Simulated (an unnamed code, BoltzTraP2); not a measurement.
# Band extrema and thermoelectric coefficients of CsRbCl2 (invented, alpha-NaFeO2 type)

Aim: where do the bands of CsRbCl2 (invented, alpha-NaFeO2 type) have their extrema, how heavy are electrons and holes, and what Seebeck coefficient follows?

Main program and level: unnamed code; DFT PBE, scalar-relativistic, plane waves, PAW.

Most raw output is cut from this account.

### 1. The structure

The structure is trigonal, space group R-3m (No. 166). The conventional cell has a = 4.815 Å, b = 4.815 Å, c = 23.591 Å, α = 90.00°, β = 90.00°, γ = 120.00°. Rb has 6 Cl at 3.40 to 3.41 Å nearest. Nearest to Cs lie 6 Cl at 3.40 to 3.41 Å. Cl has 3 Rb at 3.40 to 3.41 Å and 3 Cs at 3.40 to 3.41 Å nearest. Farther neighbours and most contacts between anions are not listed.

### 2. A first look on a coarse mesh

A coarse mesh with broad smearing shows cheaply whether there is a gap and how far the cell is from rest. The later settings follow from it.

The input, input.yaml:

```yaml
crystal:
  lattice:
    - [2.407699, 1.390085, 7.863511]
    - [-2.407699, 1.390085, 7.863511]
    - [0.0, -2.780171, 7.863511]
  atoms:
    - { symbol: Rb, position: [1.0, 0.0, 0.0] }
    - { symbol: Cs, position: [0.5, 0.5, 0.5] }
    - { symbol: Cl, position: [0.25, 0.25, 0.25] }
    - { symbol: Cl, position: [0.75, 0.75, 0.75] }
kpoints:
  mp_grid: { grid: [6, 6, 6] }
hamiltonian:
  xc: pbe
scf:
  occupations: { method: gaussian, width: 0.1 }
output:
  forces: true
  stress: true
  eigenvalues: true
```

Run with:

```console
$ dft run input.yaml --threads 2 --pin off --max-ram 5120MiB --backend cpu --events-out ev --progress --plain --runs-dir out
```

The job ended after 4.2 s (2 threads of Intel Xeon Platinum 8488C (Sapphire Rapids), shared host; peak memory 0.51 GiB).

This step gave:

| Item | Value |
| --- | --- |
| free energy | -11104.9398 eV |
| pressure | 0.6220 GPa |
| energy per atom | -2776.2349 eV |
| volume per atom | 39.48 Å³ |
| VBM k | 0, 0, 0 |
| CBM k | 0, 0, 0 |
| gap on the ground-state mesh | 4.935 eV |
| direct gap on the ground-state mesh | 4.935 eV |

Force by atom:

```
atom  x (eV/Å)  y (eV/Å)  z (eV/Å)   size
 Rb1     0.000     0.000     0.000  0.000
 Cs2     0.000     0.000     0.000  0.000
 Cl3     0.000     0.000     0.279  0.279
 Cl4     0.000     0.000    -0.279  0.279
```

The cell starts near rest (0.6 GPa), and the mesh shows a gap of 4.93 eV.

### 3. Relaxing the structure

Gaps and masses hang on the geometry, which is therefore relaxed at this level first.

input.yaml, the sections that differ from step 2:

```yaml
scf:
  occupations: { method: gaussian, width: 0.02 }
output:
  forces: true
  stress: true
  eigenvalues: true
  write_density: true
  write_potential: true
  elf: true
  volumetric_format: npy
relax:
  adjacent_minimum: "off"
  f_tol: 0.005
  max_steps: 80
  cell: { stress_tol: 0.05 }
# crystal, kpoints, hamiltonian: as in step 2
```

Run time: 19 s. Hardware: 2 threads; peak memory 0.54 GiB.

The steps of the relaxation:

```
step  energy less that of the first step (eV)  largest force component (eV/Å)  pressure (GPa)  volume (Å³)
   1                                   0.0000                          0.2794            0.62       157.91
   2                                  -0.0377                          0.0448            0.19       161.30
   3                                  -0.0396                          0.0018            0.06       162.63
   4                                  -0.0397                          0.0043            0.02       163.11
  5*                                  -0.0397                          0.0043            0.02       163.11
```

Relaxation steps marked * repeat the geometry before them on a plane-wave basis chosen anew for their cell, so energy and pressure can jump there.

The run keeps the 12 symmetry operations that it works with, so distortions that break them were not tested.

```
conventional cell, symmetrised  before   after  change
                         a (Å)   4.815   4.864  +1.0 %
                         b (Å)   4.815   4.864  +1.0 %
                         c (Å)  23.591  23.881  +1.2 %
              volume (Å³/atom)   39.48   40.78  +3.3 %
```

The atoms that moved most (Å, as changes of fractional coordinates times the final cell):

```
atom     dx     dy      dz  length
 Cl4  0.000  0.000  -0.112   0.112
 Cl3  0.000  0.000   0.112   0.112
```

Numbers from this step:

- free energy: -11104.9795 eV
- pressure: 0.02005 GPa
- energy per atom: -2776.2449 eV
- volume per atom: 40.78 Å³
- gap on the ground-state mesh: 4.827 eV
- direct gap on the ground-state mesh: 4.827 eV

ELF in the ac plane of the conventional cell at fractional y = 0.000, with atoms of Rb and Cs and Cl within 0.2 Å of it. It is the smooth field of the valence electrons, not physical close to the nuclei.

Ten even steps from '0' (0.00) to '9' (0.85), each cell a mean:
```
79851011103798
32102466531012
00001222210000
00001344320000
54211355420145
89973000025898
89984100026998
65310122100246
00000011000000
00002455431000
65311245311246
47984000027995
68973000015997
54211356420134
00002334321000
00000011100000
77520012101367
79985100037998
89863000014899
43101366520124
00001233210000
00001233321000
43101466521134
68961001003897
```
Columns run along a (4.9 Å), rows up along c (23.9 Å), edges of the conventional cell, whose origin can differ from the input's. Atoms in or near the plane, at fractional coordinates: Rb at (0.00, 0.00), Cs at (0.00, 0.50), Cl at (0.00, 0.25), Cl at (0.00, 0.75).

Valence density in the ac plane of the conventional cell at fractional y = 0.000, with atoms of Rb and Cs and Cl within 0.2 Å of it. It is the smooth field of the valence electrons, not physical close to the nuclei.

Ten even steps from '_' (0.0 e/Å³) to '@' (1.7 e/Å³), each cell a mean:
```
%%%%==..______________::**%%
____________________________
____________________________
____________________________
____________________________
**##==..______________::**##
**##==..______________::**##
____________________________
____________________________
____________________________
....______________________..
--++++::____________..--++==
==++==..____________..--++==
____________________________
____________________________
____________________________
....____________________....
++%%++..______________--####
****--..______________..==**
____________________________
____________________________
____________________________
..________________________..
@@@@++..______________--%%@@
```
Columns run along a (4.9 Å), rows up along c (23.9 Å), edges of the conventional cell, whose origin can differ from the input's. Atoms in or near the plane, at fractional coordinates: Rb at (0.00, 0.00), Cs at (0.00, 0.50), Cl at (0.00, 0.25), Cl at (0.00, 0.75).

Electrostatic potential energy in the ac plane of the conventional cell at fractional y = 0.000, with atoms of Rb and Cs and Cl within 0.2 Å of it. With pseudopotentials it is smooth inside the atoms' cores, unlike the true potential.

Values in eV, 24 rows by 14 columns, each cell a mean:
```
-30 -26 -10   1   5   6   7   7   7   6   3  -3 -20 -29
  4   4   5   6   7   7   7   7   7   7   7   6   5   4
  7   7   7   7   7   7   6   6   6   7   7   7   7   7
  7   6   6   6   5   4   3   3   3   4   5   6   6   7
  7   7   7   6   5   4   3   3   4   5   6   7   7   7
-27 -20  -3   6   7   7   6   6   6   7   7   3 -13 -25
-30 -23  -4   6   7   7   6   6   6   7   7   2 -15 -28
  6   7   7   7   6   5   4   4   4   5   6   7   7   6
  7   7   7   6   6   5   5   5   5   6   6   7   7   7
  7   7   7   7   7   7   7   7   7   7   7   7   7   7
 -1   0   3   5   6   7   7   7   7   7   6   4   2  -1
-20 -20 -17  -4   3   5   6   7   6   5   0 -11 -20 -20
-19 -19 -13  -2   4   6   7   7   6   5   1  -8 -17 -19
  2   3   5   6   7   7   7   7   7   7   6   5   4   2
  7   7   7   7   7   7   7   7   7   7   7   7   7   7
  7   7   7   6   6   5   4   4   5   5   6   7   7   7
  4   6   7   7   6   5   4   4   5   6   6   7   6   5
-35 -29  -8   5   7   7   6   6   7   7   7   1 -21 -34
-20 -13   0   6   7   6   6   6   6   7   7   4  -7 -18
  7   7   7   6   5   4   3   2   3   4   6   6   7   7
  7   6   6   6   5   4   4   3   4   5   6   6   6   7
  6   7   7   7   7   7   7   7   7   7   7   7   7   6
  1   3   4   6   7   7   7   7   7   7   6   5   3   2
-36 -32 -15   0   4   6   7   7   7   5   3  -6 -26 -35
```
Columns run along a (4.9 Å; values clipped at the 3rd and 97th percentile), rows up along c (23.9 Å), edges of the conventional cell, whose origin can differ from the input's. Atoms in or near the plane, at fractional coordinates: Rb at (0.00, 0.00), Cs at (0.00, 0.50), Cl at (0.00, 0.25), Cl at (0.00, 0.75).

### 4. Tight relaxation

The runs that follow take small differences, which need a base closer to rest than an ordinary relaxation gives.

The input, input.yaml:

```yaml
crystal:
  lattice:
    - [2.4320809451, 1.4041624196, 7.9602128927]
    - [-2.4320809451, 1.4041624196, 7.9602128927]
    - [0.0, -2.8083253454, 7.9602128035]
  atoms:
    - { symbol: Rb, position: [1.0, 0.0, 0.0] }
    - { symbol: Cs, position: [0.5, 0.5, 0.5] }
    - { symbol: Cl, position: [0.2547029954, 0.2547029954, 0.2547029954] }
    - { symbol: Cl, position: [0.7452970046, 0.7452970046, 0.7452970046] }
kpoints:
  mp_grid: { grid: [6, 6, 6] }
hamiltonian:
  xc: pbe
scf:
  occupations: { method: fixed }
output:
  forces: true
  stress: true
  eigenvalues: true
relax:
  adjacent_minimum: "off"
  f_tol: 0.001
  max_steps: 60
  cell: { stress_tol: 0.01 }
```

The job ended after 18 s (2 threads; peak memory 0.55 GiB; 34 s of CPU time).

The steps of the relaxation:

```
step  energy less that of the first step (eV)  largest force component (eV/Å)  pressure (GPa)  volume (Å³)
   1                                   0.0000                          0.0043            0.02       163.11
   2                                   0.0000                          0.0013            0.01       163.22
   3                                   0.0000                          0.0005            0.00       163.36
   4                                   0.0000                          0.0001            0.00       163.38
  5*                                   0.0000                          0.0001            0.00       163.38
```

Relaxation steps marked * repeat the geometry before them on a plane-wave basis chosen anew for their cell, so energy and pressure can jump there.

Forces are held to the 12 operations that the run works with; a distortion that breaks them can't arise in this run.

```
conventional cell, symmetrised  before   after  change
                         a (Å)   4.864   4.865  +0.0 %
                         b (Å)   4.864   4.865  +0.0 %
                         c (Å)  23.881  23.910  +0.1 %
              volume (Å³/atom)   40.78   40.84  +0.2 %
```

Final coordinates:

```xyz
4
Lattice="2.4326 1.4045 7.9698 -2.4326 1.4045 7.9698 0.0000 -2.8090 7.9698" Properties=species:S:1:pos:R:3 pbc="T T T"
Rb    2.4326    1.4045    7.9698
Cs    0.0000    0.0000   11.9548
Cl    0.0000    0.0000    6.0876
Cl    0.0000    0.0000   17.8219
```

Numbers from this step:

```yaml
pressure: -6.37e-4 GPa
volume_per_atom: 40.84 Å³
gap_on_the_ground_state_mesh: 4.823 eV
direct_gap_on_the_ground_state_mesh: 4.823 eV
```

### 5. Band mesh and path

Transport needs the bands over the whole zone. They are solved at fixed density on 18×18×18 points, with empty bands.

The input, input.yaml:

```yaml
crystal:
  lattice:
    - [2.4326272496, 1.4044778286, 7.9698457672]
    - [-2.4326272496, 1.4044778286, 7.9698457672]
    - [0.0, -2.8089561637, 7.9698456779]
  atoms:
    - { symbol: Rb, position: [1.0, 0.0, 0.0] }
    - { symbol: Cs, position: [0.5, 0.5, 0.5] }
    - { symbol: Cl, position: [0.254609234, 0.254609234, 0.254609234] }
    - { symbol: Cl, position: [0.745390766, 0.745390766, 0.745390766] }
kpoints:
  mp_grid: { grid: [6, 6, 6] }
  band_path:
    path:
      - [[0.0, 0.0, 0.0], [0.5, 0.5, 0.5], [0.81263007, 0.18736993, 0.5]]
      - [[0.5, -0.18736993, 0.18736993], [0.5, 0.0, 0.0], [0.0, 0.0, 0.0], [0.34368496, -0.34368496, 0.0]]
      - [[0.65631504, 0.0, 0.34368496], [0.5, 0.0, 0.5], [0.0, 0.0, 0.0]]
    npoints: 8
hamiltonian:
  xc: pbe
scf:
  occupations: { method: gaussian, width: 0.01 }
  n_extra_bands: 10
output:
  eigenvalues: true
  boltztrap: { nscf_kmesh: [18, 18, 18] }
checkpoint:
  read: start.run
  write: ck
  compress: false
  write_wavefunctions: false
  write_every: 100000
```

Wall time 44 s (2 threads); peak memory 1.3 GiB.

The electronic bands at the labelled points (eV, zero at the Fermi level of the run; v1 is the highest filled band, c1 the lowest empty one):

```
     point     v4     v3     v2     v1    c1    c2    c3    c4
         Γ  -2.73  -2.42  -2.42  -2.41  2.41  4.42  4.94  4.94
   halfway  -2.68  -2.53  -2.47  -2.47  2.74  4.28  4.73  5.07
         T  -2.58  -2.58  -2.58  -2.58  3.49  3.63  4.40  5.28
   halfway  -2.62  -2.61  -2.50  -2.47  4.04  4.10  4.27  4.40
        H2  -2.69  -2.64  -2.55  -2.54  4.33  4.55  5.11  5.46
jump to H0  -2.69  -2.64  -2.55  -2.54  4.33  4.55  5.11  5.46
   halfway  -2.72  -2.58  -2.53  -2.53  4.19  4.87  4.93  5.08
         L  -2.71  -2.65  -2.55  -2.52  3.80  4.68  4.92  5.24
   halfway  -2.69  -2.58  -2.51  -2.49  3.42  4.18  4.90  5.10
         Γ  -2.73  -2.42  -2.42  -2.41  2.41  4.42  4.94  4.94
   halfway  -2.65  -2.61  -2.58  -2.48  3.75  4.37  4.67  5.19
        S0  -2.69  -2.60  -2.56  -2.53  4.33  4.76  4.86  5.56
jump to S2  -2.69  -2.60  -2.56  -2.53  4.33  4.76  4.86  5.56
   halfway  -2.70  -2.58  -2.57  -2.50  3.63  4.93  5.09  5.45
         F  -2.72  -2.58  -2.47  -2.46  3.34  4.95  5.10  5.23
   halfway  -2.64  -2.61  -2.57  -2.56  3.58  4.11  4.75  5.14
         Γ  -2.73  -2.42  -2.42  -2.41  2.41  4.42  4.94  4.94
```

The path shows a direct gap of 4.82 eV (valence top at Γ, conduction bottom at Γ).

### 6. Locating the extrema

An extremum need not lie on a mesh point. Small steps around each candidate give slope and curvature, and a Newton step moves towards the true extremum.

input.yaml, the sections that differ from step 5:

```yaml
kpoints:
  mp_grid: { grid: [6, 6, 6] }
output:
  eigenvalues: true
  eigenstates:
    kpoints:
      - [0.277777778, 0.277777778, -0.444444444]
      - [0.294062403, 0.261493153, -0.444444444]
      - [0.287179709, 0.287179709, -0.463248311]
      - [0.331129951, 0.331129951, -0.391092272]
      - [0.295940916, 0.272910978, -0.457740786]
      - [0.282644577, 0.259614639, -0.431148103]
      - [0.32701843, 0.303988492, -0.406718761]
      - [0.251567063, 0.228537125, -0.482170128]
      - [0.322151631, 0.322151631, -0.420015103]
      - [0.246700264, 0.246700264, -0.495466469]
      - [0.261493153, 0.294062403, -0.444444444]
      - [0.268375846, 0.268375846, -0.425640578]
      - [0.224425604, 0.224425604, -0.497796617]
      - [0.259614639, 0.282644577, -0.431148103]
      - [0.272910978, 0.295940916, -0.457740786]
      - [0.228537125, 0.251567063, -0.482170128]
      - [0.303988492, 0.32701843, -0.406718761]
      - [0.233403925, 0.233403925, -0.468873786]
      - [0.308855292, 0.308855292, -0.39342242]
# crystal, hamiltonian, scf, checkpoint: as in step 5
```

It took 3.6 s on 2 threads; peak memory 0.51 GiB.

### 7. Locating the extrema

input.yaml, the sections that differ from step 6:

```yaml
output:
  eigenvalues: true
  eigenstates:
    kpoints:
      - [0.242347122, 0.242347122, -0.514171243]
      - [0.24777533, 0.236918913, -0.514171243]
      - [0.245481099, 0.245481099, -0.520439198]
      - [0.26013118, 0.26013118, -0.496387185]
      - [0.248401501, 0.240724855, -0.518603356]
      - [0.243969388, 0.236292742, -0.509739129]
      - [0.258760673, 0.251084027, -0.501596015]
      - [0.233610217, 0.225933571, -0.52674647]
      - [0.257138406, 0.257138406, -0.506028129]
      - [0.23198795, 0.23198795, -0.531178584]
      - [0.236918913, 0.24777533, -0.514171243]
      - [0.239213145, 0.239213145, -0.507903287]
      - [0.224563064, 0.224563064, -0.5319553]
      - [0.236292742, 0.243969388, -0.509739129]
      - [0.240724855, 0.248401501, -0.518603356]
      - [0.225933571, 0.233610217, -0.52674647]
      - [0.251084027, 0.258760673, -0.501596015]
      - [0.227555837, 0.227555837, -0.522314356]
      - [0.252706293, 0.252706293, -0.497163901]
# crystal, kpoints, hamiltonian, scf, checkpoint: as in step 6
```

Elapsed: 4.5 s, on 2 threads; peak memory 0.52 GiB.

### 8. Curvature at the band edges

The curvature is taken from levels at small steps around each extremum, in 13 directions and at two step lengths.

input.yaml, the sections that differ from step 7:

```yaml
output:
  eigenvalues: true
  eigenstates:
    kpoints:
      - [0.0, 0.0, 0.0]
      - [0.003097317, -0.003097317, 0.0]
      - [0.001788237, 0.001788237, -0.003576474]
      - [0.010147523, 0.010147523, 0.010147523]
      - [0.003454608, -0.00092566, -0.002528949]
      - [0.00092566, -0.003454608, 0.002528949]
      - [0.009365516, 0.004985248, 0.007175382]
      - [-0.004985248, -0.009365516, -0.007175382]
      [... 204 more points cut here ...]
# crystal, kpoints, hamiltonian, scf, checkpoint: as in step 7
```

Elapsed: 17 s, on 2 threads; peak memory 0.75 GiB; 33 s of CPU time.

This step gave:

```
gap                             : 4.823 eV
least direct gap at the extrema : 4.823 eV
```

Principal masses from central differences at 0.008 and 0.03 1/Å; none where several bands meet, where no mass tensor could be fitted or where the gap at the point is too small for a parabola; further search points (duplicates, points on the flank of a listed extremum, points without a mass tensor) are left out; none for the valence maximum, since another band lies close below it and the curvature changes within a few kT or between the two step lengths. Band extrema:

```
      band  point  k1    k2    k3  valleys in the zone  degeneracy  E - E_VBM (eV)  direct gap there (eV)  m1 (m_e)  m2 (m_e)  m3 (m_e)  DOS mass of one valley (m_e)  conductivity mass (m_e)  non-parabolicity (1/eV)
conduction      Γ   0     0     0                    1           1           4.823                  4.823     0.426     0.427     0.432                         0.428                    0.428                        -
conduction      F   0  -0.5  -0.5                    3           1           5.755                  5.801     0.519       0.6      1.31                         0.742                    0.689                        -
   valence      Γ   0     0     0                    1           1               0                  4.823         -         -         -                             -                        -                        -
```

Cartesian directions of the cell. Directional masses, by row:

```
      band  point  branch from the edge  offset from the edge (eV)  m along 100 (m_e)  m along 010 (m_e)  m along 001 (m_e)  m along 110 (m_e)  m along 101 (m_e)  m along 011 (m_e)  m along 111 (m_e)
conduction      Γ                     1                          0              0.426              0.426              0.431              0.426              0.429              0.429              0.428
conduction      F                     1                          0              0.758               0.58              0.763              0.854               1.07              0.771               1.23
   valence      Γ                     1                          0                  3               2.98               1.12               2.99               1.86               1.79               2.28
   valence      Γ                     2                     0.0124               4.75               4.96               2.99               4.85               4.85               2.26               8.87
   valence      Γ                     3                     0.0124              0.997               0.99               2.99              0.993               1.24               1.81                  1
```

Band alignment, in eV, zero at the valence-band maximum:

```
                 energy (eV)
   conduction Γ         4.82
   conduction F         5.75
      valence Γ         0.00
      valence Γ        -0.01
      valence Γ        -0.01
valence general        -0.04
valence general        -0.05
valence general        -0.10
```

The refined gap is 4.823 eV, within a few meV of the value on the ground-state mesh. Spin–orbit coupling is left out, and with these heavy atoms it can move the edges and change the masses.

[end of part 1 of 3]

[Launcher and loader lines and one remark on files are left out of these logs.]

[Logs are printed without paths, hosts, clocks, repeated set-up lines and the standing remarks that a program may print on its own settings, such as how far it seeks lower states.]

[Hosts, paths, dates, database ids (printed as entryN), source tags and the programs' standing remarks are cut or masked in the printed files.]
